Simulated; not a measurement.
# Sensitivity of the G0W0 gap of GaAs (honeycomb monolayer)

Aim: change settings of a G0W0 run on GaAs (honeycomb monolayer) and see what moves.

Method: G0W0 on PBE, plane waves, PAW; PAW set soft_1.

In doubt: GW ran without a cut-off Coulomb interaction for the vacuum (step 4), so the values of those runs are not to be relied on.

**1. Starting point**

The cell holds 2 atoms: 1 Ga and 1 As. Cell: a = 4.043 Å, b = 4.043 Å, c = 24.400 Å, α = 90.0°, β = 90.0°, γ = 120.0°. Vacuum lies along c.

The structure was relaxed with PBE. The runs that relaxed it are not among those shown. The Coulomb interaction is cut off across the vacuum.

**2. The base run: 3×3×1 mesh, 311 empty bands, screening to 54 eV, PAW set soft_1 files**

Now the one-shot GW correction: screening in the RPA, then the self-energy of the levels asked for. This step takes PAW set soft_1 files.

Contents of input.yaml:

```yaml
crystal:
  lattice:
    - [4.0434596899, 0.0, 0.0]
    - [-2.021729845, 3.5017388106, 0.0]
    - [0.0, 0.0, 24.4]
  atoms:
    - { symbol: Ga, position: [0.3333333333, 0.6666666667, 0.4880720305] }
    - { symbol: As, position: [0.6666666667, 0.3333333333, 0.5119279695] }
  periodic: [true, true, false]
kpoints:
  mp_grid: { grid: [3, 3, 1] }
hamiltonian:
  xc: pbe
  pseudopotentials: { kind: paw, paw: { folder: soft_1 } }
scf:
  occupations: { method: fixed }
gw:
  n_empty_bands: 311
  ecut_chi: 54.0
  qp_bands: [v2, c2]
  qp_kpoints: band_edges
  screening: { model: contour_deformation }
```

On the command line:

```sh
$ dft run input.yaml --threads 4 --pin off --max-ram 17510MiB --backend cpu --events-out ev --progress --plain --runs-dir out
```

Numbers of over 12 decimals in the logs are rounded to 6 here.

Log:

```text
Engine: dft, aarch64-unknown-linux-gnu
Pseudopotentials: kind: paw
Pseudopotential: Ga, paw, valence charge 13, recommended cutoff 420 eV (normal), soft_1/Ga.paw
Pseudopotential: As, paw, valence charge 15, recommended cutoff 420 eV (normal), soft_1/As.paw
Functional definition: PBE
  parameter kappa = 0.804
  parameter beta = 0.066725
  exchange = pbe_x(kappa = kappa, mu = beta*pi^2/3)
  correlation = pbe_c(beta = beta)
Crystal: 2 atoms, lattice volume = 345.483 Å³
Basis set: ecut = 420 eV, 6789 PW (Γ)
Bands: 18, of which v1, the nominal top of the filled ones, is band 14 counted from 1 (13 counted from 0)
Symmetry: 6 space group operations
Space group: P3m1 (ITA 156), of the structure as read, at distance tolerance 7.0e-5 Å
k-points: 3 of 9 (time reversal used)
Non-local potential: Ga, projectors of the file, l = 0: 2, l = 1: 2, l = 2: 3, l = 3: 1
Non-local potential: As, projectors of the file, l = 0: 2, l = 1: 2, l = 2: 3, l = 3: 1
PAW form: soft (Blöchl's): semilocal exchange-correlation on the pseudo side does not see the compensation charge
PAW one-centre angular grid: Ga, 590 points (default); XC on 64 Gauss nodes
PAW one-centre angular grid: As, 590 points (default); XC on 64 Gauss nodes
Initial density: superposition of atomic densities (neutral atoms: chi_scale 0, normalization atom)
Initial wavefunctions: pseudopotential atomic-orbital guess
Functional: x = pbe(κ = 0.804, μ = 0.219515), c = pbe(β = 0.066725)
SCF iter   1: F=—  HF=-8639.071820 eV  |F-HF|=—  |Δ(HF+E_count)|=         —  Δρ=1.56e-2  dr2=1.39e0  ethr=3.10e-3  ⟨swp⟩=5.7  Hψ=259  notcnv=0  defer=5
preconditioner: auto → Resta (q_TF=auto, 1.795 Å⁻¹)  ε∞=1.4  [insulator: Δε(μ)=1.229 eV  Ē_g=14.262 eV  n_scr=18 (ndim 8)  ℏωp=8.5 eV  f_vac=0.789  ε∞_Penn≈1.4  vacuum switching on, ρ_ref=1.5e-2 e/Å³]
SCF iter   2: F=—  HF=-8638.830545 eV  |F-HF|=—  |Δ(HF+E_count)|=   2.41e-1  Δρ=8.22e-3  dr2=5.27e-1  ethr=3.10e-3  ⟨swp⟩=4.3  Hψ=131  notcnv=0  defer=6
SCF iter   3: F=—  HF=-8638.758348 eV  |F-HF|=—  |Δ(HF+E_count)|=   7.22e-2  Δρ=4.69e-3  dr2=1.42e-1  ethr=1.88e-3  ⟨swp⟩=4.7  Hψ=104  notcnv=0  defer=6
SCF iter   4: F=—  HF=-8638.741560 eV  |F-HF|=—  |Δ(HF+E_count)|=   1.68e-2  Δρ=2.11e-3  dr2=2.03e-2  ethr=5.09e-4  ⟨swp⟩=2.7  Hψ=92  notcnv=0  defer=6
SCF iter   5: F=—  HF=-8638.737523 eV  |F-HF|=—  |Δ(HF+E_count)|=   4.04e-3  Δρ=6.48e-4  dr2=1.39e-3  ethr=7.24e-5  ⟨swp⟩=3.0  Hψ=95  notcnv=0  defer=6
SCF iter   6: F=—  HF=-8638.737677 eV  |F-HF|=—  |Δ(HF+E_count)|=   1.54e-4  Δρ=1.13e-4  dr2=3.06e-5  ethr=4.95e-6  ⟨swp⟩=3.3  Hψ=107  notcnv=0  defer=6
SCF iter   7: F=—  HF=-8638.737684 eV  |F-HF|=—  |Δ(HF+E_count)|=   7.40e-6  Δρ=5.09e-5  dr2=5.57e-6  ethr=1.09e-7  ⟨swp⟩=3.0  Hψ=115  notcnv=0  defer=6
SCF iter   8: F=—  HF=-8638.737689 eV  |F-HF|=—  |Δ(HF+E_count)|=   4.85e-6  Δρ=8.67e-6  dr2=2.28e-7  ethr=1.99e-8  ⟨swp⟩=3.0  Hψ=105  notcnv=0  defer=6
SCF iter   9: F=-8638.737689 eV  HF=-8638.737689 eV  |F-HF|=1.24e-8  |Δ(HF+E_count)|=   2.09e-7  Δρ=1.96e-6  dr2=1.69e-8  ethr=3.57e-10  ⟨swp⟩=11.7  Hψ=292  notcnv=0
SCF 1 converged in 9 iterations: F = -8638.737689 eV  dr2 = 1.69e-8
[...]
NSCF: frozen V_eff on 3 k-points
G₀W₀ screening: q 1/3
[... further progress lines ...]
NSCF: frozen V_eff on 1 k-points
SCF converged after 9 iterations
Free energy (F): -8638.737689 eV
Harris-Foulkes:  -8638.737689 eV  (|F-HF|=1.24e-8)
Internal energy: -8638.737689 eV  (E = F + TS)
E sigma→0 (E₀):  -8638.737689 eV
Fermi energy:    -5.100639 eV
--- Per-component energies (eV) ---
  E_band       = -665.303349
  E_kinetic    = 207.974191
  E_local      = -30888.099360  (includes V_loc(G=0)·N_el)
  E_nonlocal   = -487.204341
  E_hartree    = 15573.362019
  E_xc         = -132.491470
  E_vxc        = -127.889099  (∫ρ·V_xc dr)
  E_paw        = -4003.561853  (= ΣΔE_a)
  E_vpaw       = -516.803093  (= ΣTr[D̂ρ^β])
  E_aug_tail   = -0.000215  (compensation charges beyond the density's cutoff)
  E_ewald      = 11091.283338
  E_smearing   = -0.000000  (= −TS)
  E_closure    = -0.000000  (closes the sum)
  Σ components = -8638.737689   (vs F -8638.737689, Δ=0.00e0)
--- Band table (eV) ---
  k-point 0: bands = [... 10 lower, -16.1788, -7.5930, -5.2081, -5.2081, -4.0035, -1.7515 (-1.7516°), -0.2138, -0.1048]
  k-point 1: bands = [... 10 lower, -15.2571, -9.9780, -6.3405, -6.1788, -2.8606, -1.9402, 0.2862, 1.1096]
  k-point 2: bands = [... 10 lower, -14.4972, -11.0376, -8.2226, -5.1006, -3.3237, 0.3054, 1.3718, 1.9967]
  ° read free of the cell's end (the report's vacuum.weakly_bound_levels)
--- G₀W₀: contour deformation, 7 samples at zero and on the imaginary axis and 2 off it, 9 q-points, 311 empty bands' worth ---
  eigenvalues of the whole cell's RPA ε∞ on this k-mesh (on a slab, of 1 + 4πα/V) = 1.1207, 11.5883, 11.5883; static W/v taken at q = 0 is 0.355550
  gw.qp_kpoints: band_edges: 3 of 3 stored k-points solved, in 1 pass; an edge of the gap read off the rows below is read off those points alone
  `?` marks the rows in doubt; gw_qp.tsv's column doubts and the gw_qp event give each row's grounds
    ik  band        ε_KS         Σx   Σc(E_QP)       V_xc       Z   E_QP_lin       E_QP  E_QP is
     0    13     -5.2081   -17.2270     2.1303   -14.9004  0.6669    -5.4067    -5.4043  root
     0    14     -5.2081   -17.2270     2.1303   -14.9004  0.6669    -5.4067    -5.4043  root
     0    15     -4.0035    -9.7232    -3.8535   -14.0742  0.6745    -3.4884    -3.5060  root
     0    16     -1.7515    -3.4161    -2.7755    -6.1542  0.7151    -1.7888    -1.7889  root
     1    13     -6.3405   -16.3776     2.3634   -13.8005  0.6451    -6.5567    -6.5542  root
     1    14     -6.1788   -13.3363     1.9389   -11.1529  0.6335    -6.4283    -6.4232  root
     1    15     -2.8606    -8.2225    -3.7270   -12.2105  0.6642    -2.5956    -2.5996  root
     1    16     -1.9402    -6.1410    -3.8037   -10.0462  0.6540    -1.8374    -1.8388  root
     2    13     -8.2226   -14.9900     2.7664   -12.0267  0.5833    -8.4239    -8.4194  root ?
     2    14     -5.1006   -14.2561     1.7096   -12.3359  0.6532    -5.3142    -5.3113  root
     2    15     -3.3237    -6.5500    -3.5251   -10.2263  0.6713    -3.1711    -3.1725  root
     2    16      0.3054    -3.8005    -3.6255    -7.3068  0.6932     0.1864     0.1862  root
```

Elapsed: 27 s, on 4 threads of Arm Neoverse V1, shared host; peak memory 2.1 GiB.

Numbers from this step:

```
bands summed                                 : 325
plane waves in the screening matrix          : 335
q-points in the mesh                         : 9
G0W0 gap on the mesh                         : 1.805 eV
k of the valence top                         : 0.3333, 0.3333, 0
k of the conduction bottom                   : 0, 0, 0
starting gap on the mesh                     : 1.097 eV
Z at the valence top                         : 0.6532
Z at the conduction bottom                   : 0.6745
least direct G0W0 gap on the computed points : 1.898 eV
```

The gap on the mesh goes from 1.10 eV to 1.81 eV, a correction of +0.71 eV. Between the two edge states, bare exchange in place of the xc potential would open the gap by 6.27 eV, and correlation takes back 5.56 eV.

**3. Variant: taller cell**

The cell differs from the one that the last finished run ended in (c 24.400 → 36.400 Å).

input.yaml, the sections that differ from step 2:

```yaml
crystal:
  lattice:
    - [4.0434596899, 0.0, 0.0]
    - [-2.021729845, 3.5017388106, 0.0]
    - [0.0, 0.0, 36.4]
  atoms:
    - { symbol: Ga, position: [0.3333333333, 0.6666666667, 0.4920043282] }
    - { symbol: As, position: [0.6666666667, 0.3333333333, 0.5079956718] }
  periodic: [true, true, false]
gw:
  n_empty_bands: 464
  ecut_chi: 54.0
  qp_bands: [v2, c2]
  qp_kpoints: band_edges
  screening: { model: contour_deformation }
# kpoints, hamiltonian, scf: as in step 2
```

Log:

```text
[...]
Crystal: 2 atoms, lattice volume = 515.393 Å³
Basis set: ecut = 420 eV, 10069 PW (Γ)
Bands: 18, of which v1, the nominal top of the filled ones, is band 14 counted from 1 (13 counted from 0)
Symmetry: 6 space group operations
[...]
k-points: 3 of 9 (time reversal used)
[...]
SCF iter   1: F=—  HF=-8639.072090 eV  |F-HF|=—  |Δ(HF+E_count)|=         —  Δρ=1.28e-2  dr2=1.39e0  ethr=3.10e-3  ⟨swp⟩=5.7  Hψ=260  notcnv=0  defer=5
[...]
SCF iter   9: F=-8638.737659 eV  HF=-8638.737659 eV  |F-HF|=1.42e-8  |Δ(HF+E_count)|=   5.23e-8  Δρ=1.63e-6  dr2=1.12e-8  ethr=3.57e-10  ⟨swp⟩=13.0  Hψ=309  notcnv=0
SCF 1 converged in 9 iterations: F = -8638.737659 eV  dr2 = 1.12e-8
[...]
NSCF: frozen V_eff on 3 k-points
G₀W₀ screening: q 1/3
[... further progress lines ...]
[...]
SCF converged after 9 iterations
Free energy (F): -8638.737659 eV
[...]
Internal energy: -8638.737659 eV  (E = F + TS)
E sigma→0 (E₀):  -8638.737659 eV
Fermi energy:    -5.100597 eV
[...]
--- Band table (eV) ---
  k-point 0: bands = [... 10 lower, -16.1787, -7.5929, -5.2080, -5.2080, -4.0035, -1.7514 (-1.7514°), -0.3133, -0.1047]
  k-point 1: bands = [... 10 lower, -15.2571, -9.9780, -6.3404, -6.1787, -2.8606, -1.9402, 0.2855, 1.0423]
  k-point 2: bands = [... 10 lower, -14.4972, -11.0375, -8.2225, -5.1006, -3.3236, 0.3055, 1.3718, 1.9967]
  ° read free of the cell's end (the report's vacuum.weakly_bound_levels)
[...]
0    13     -5.2080   -17.2270     2.1305   -14.9004  0.6668    -5.4065    -5.4041  root
     0    14     -5.2080   -17.2270     2.1305   -14.9004  0.6668    -5.4065    -5.4041  root
     0    15     -4.0035    -9.7231    -3.8542   -14.0742  0.6745    -3.4891    -3.5067  root
     0    16     -1.7514    -3.4156    -2.7758    -6.1532  0.7152    -1.7895    -1.7897  root
     1    13     -6.3404   -16.3776     2.3638   -13.8005  0.6451    -6.5562    -6.5537  root
     1    14     -6.1787   -13.3363     1.9376   -11.1529  0.6336    -6.4295    -6.4244  root
     1    15     -2.8606    -8.2225    -3.7275   -12.2105  0.6643    -2.5960    -2.6001  root
     1    16     -1.9402    -6.1411    -3.8043   -10.0463  0.6541    -1.8379    -1.8393  root
     2    13     -8.2225   -14.9900     2.7671   -12.0267  0.5833    -8.4232    -8.4187  root ?
     2    14     -5.1006   -14.2561     1.7079   -12.3359  0.6533    -5.3159    -5.3129  root
     2    15     -3.3236    -6.5500    -3.5263   -10.2263  0.6713    -3.1723    -3.1737  root
     2    16      0.3055    -3.8005    -3.6262    -7.3068  0.6931     0.1858     0.1856  root
```

Wall time 78 s (4 threads); peak memory 4.1 GiB.

The G0W0 gap on the mesh is 1.806 eV.

Against the base:

| setting | base | variant |
| --- | --- | --- |
| empty bands | 311 | 464 |
| cell height (Å) | 24.4 | 36.4 |

| quantity | variant | base |
| --- | --- | --- |
| starting gap on the mesh | 1.097 | 1.097 |
| G0W0 gap on the mesh | 1.806 | 1.805 |
| least direct G0W0 gap on the computed points | 1.897 | 1.898 |
| Z at the valence top | 0.653 | 0.653 |
| Z at the conduction bottom | 0.675 | 0.674 |

**4. Variant: repeated sheets, Coulomb interaction not cut**

The cell differs from the one that the last finished run ended in (c 36.400 → 12.600 Å).

input.yaml, the sections that differ from step 3:

```yaml
crystal:
  lattice:
    - [4.0434596899, 0.0, 0.0]
    - [-2.021729845, 3.5017388106, 0.0]
    - [0.0, 0.0, 12.6]
  atoms:
    - { symbol: Ga, position: [0.3333333333, 0.6666666667, 0.4769013925] }
    - { symbol: As, position: [0.6666666667, 0.3333333333, 0.5230986075] }
  periodic: [true, true, true]
gw:
  n_empty_bands: 160
  ecut_chi: 54.0
  qp_bands: [v2, c2]
  qp_kpoints: band_edges
  screening: { model: contour_deformation }
# kpoints, hamiltonian, scf: as in step 3
```

Log:

```text
[...]
Crystal: 2 atoms, lattice volume = 178.405 Å³
Basis set: ecut = 420 eV, 3487 PW (Γ)
Bands: 18, of which v1, the nominal top of the filled ones, is band 14 counted from 1 (13 counted from 0)
Symmetry: 6 space group operations
[...]
k-points: 3 of 9 (time reversal used)
[...]
SCF iter   1: F=—  HF=-8639.071999 eV  |F-HF|=—  |Δ(HF+E_count)|=         —  Δρ=2.18e-2  dr2=1.34e0  ethr=3.10e-3  ⟨swp⟩=5.3  Hψ=241  notcnv=0  defer=6
[...]
SCF iter   9: F=-8638.739850 eV  HF=-8638.739850 eV  |F-HF|=1.69e-9  |Δ(HF+E_count)|=   4.27e-8  Δρ=1.07e-6  dr2=1.80e-9  ethr=3.57e-10  ⟨swp⟩=4.0  Hψ=186  notcnv=0
SCF 1 converged in 9 iterations: F = -8638.739850 eV  dr2 = 1.80e-9
[...]
G₀W₀ screening: q 1/3
[... further progress lines ...]
[...]
SCF converged after 9 iterations
Free energy (F): -8638.739850 eV
[...]
Internal energy: -8638.739850 eV  (E = F + TS)
E sigma→0 (E₀):  -8638.739850 eV
Fermi energy:    -1.925522 eV
[...]
--- Band table (eV) ---
  k-point 0: bands = [... 10 lower, -13.0012, -4.4119, -2.0308, -2.0308, -0.8311, 1.4541, 3.0731, 3.0731]
  k-point 1: bands = [... 10 lower, -12.0794, -6.8000, -3.1631, -3.0008, 0.3175, 1.2485, 3.4452, 4.6729]
  k-point 2: bands = [... 10 lower, -11.3194, -7.8599, -5.0452, -1.9255, -0.1375, 3.4946, 4.5444, 5.1936]
[...]
0    13     -2.0308   -17.2644     2.1978   -14.9003  0.6799    -2.1985    -2.1971  root
     0    14     -2.0308   -17.2644     2.1978   -14.9003  0.6799    -2.1985    -2.1971  root
     0    15     -0.8311    -9.7033    -3.8618   -14.0603  0.6877    -0.3219    -0.3360  root
     0    16      1.4541    -3.2992    -2.8948    -6.1507  0.7260     1.4109     1.4108  root
     1    13     -3.1631   -16.4179     2.4287   -13.8006  0.6570    -3.3532    -3.3516  root
     1    14     -3.0008   -13.4607     2.0456   -11.1567  0.6446    -3.2642    -3.2592  root
     1    15      0.3175    -8.1941    -3.7623   -12.2126  0.6770     0.5767     0.5736  root
     1    16      1.2485    -6.1041    -3.8669   -10.0698  0.6648     1.3485     1.3472  root
     2    13     -5.0452   -15.0366     2.8295   -12.0271  0.5932    -5.2287    -5.2251  root ?
     2    14     -1.9255   -14.3559     1.8070   -12.3350  0.6653    -2.1421    -2.1395  root
     2    15     -0.1375    -6.4989    -3.5825   -10.2316  0.6839     0.0138     0.0126  root
     2    16      3.4946    -3.7673    -3.6957    -7.3260  0.7077     3.3575     3.3575  root
```

The job ended after 5.6 s (4 threads; peak memory 0.78 GiB; 19 s of CPU time).

Against the base:

| setting | base | variant |
| --- | --- | --- |
| empty bands | 311 | 160 |
| cell height (Å) | 24.4 | 12.6 |
| Coulomb cut-off | across the vacuum | none |

| quantity | variant | base |
| --- | --- | --- |
| starting gap on the mesh | 1.094 | 1.097 |
| G0W0 gap on the mesh | 1.804 | 1.805 |
| least direct G0W0 gap on the computed points | 1.861 | 1.898 |
| Z at the valence top | 0.665 | 0.653 |
| Z at the conduction bottom | 0.688 | 0.674 |

**5. Outcome**

```
base                                         : 1.81 eV, 27 s
taller cell                                  : 1.81 eV, 78 s
repeated sheets, Coulomb interaction not cut : 1.80 eV, 5.6 s
```

In words: Taller cell: the gap moves by +0.001 eV and the time by a factor of 2.9. The variant differs from the base in empty bands and cell height together, so the change can't be laid to one of them. Repeated sheets, Coulomb interaction not cut: the gap moves by −0.002 eV and the time by a factor of 0.21; such settings are too crude to quote. The variant differs from the base in empty bands, cell height and Coulomb cut-off together, so the change can't be laid to one of them. All runs here use a coarse mesh and modest cutoffs; they test settings and are not final values. The mesh in the plane is coarse for a sheet; gap and any exciton binding can still move on denser ones. The many-body steps are scalar-relativistic: spin-orbit coupling is not in them.

[Paths, hosts, dates, memory and timing lines, banners, echoed tables and standing remarks are left out of the program output.]

[Logs are printed without paths, hosts, clocks, repeated set-up lines and the standing remarks that a program may print on its own settings, such as how far it seeks lower states.]

[Runs of the session that timed out or met a known fault of the program may be left out.]

[Cells called generated may have been cut or substituted from an entry of the Crystallography Open Database or the Materials Project.]

[Hosts, paths, dates, database ids (printed as entryN), source tags and the programs' standing remarks are cut or masked in the printed files.]
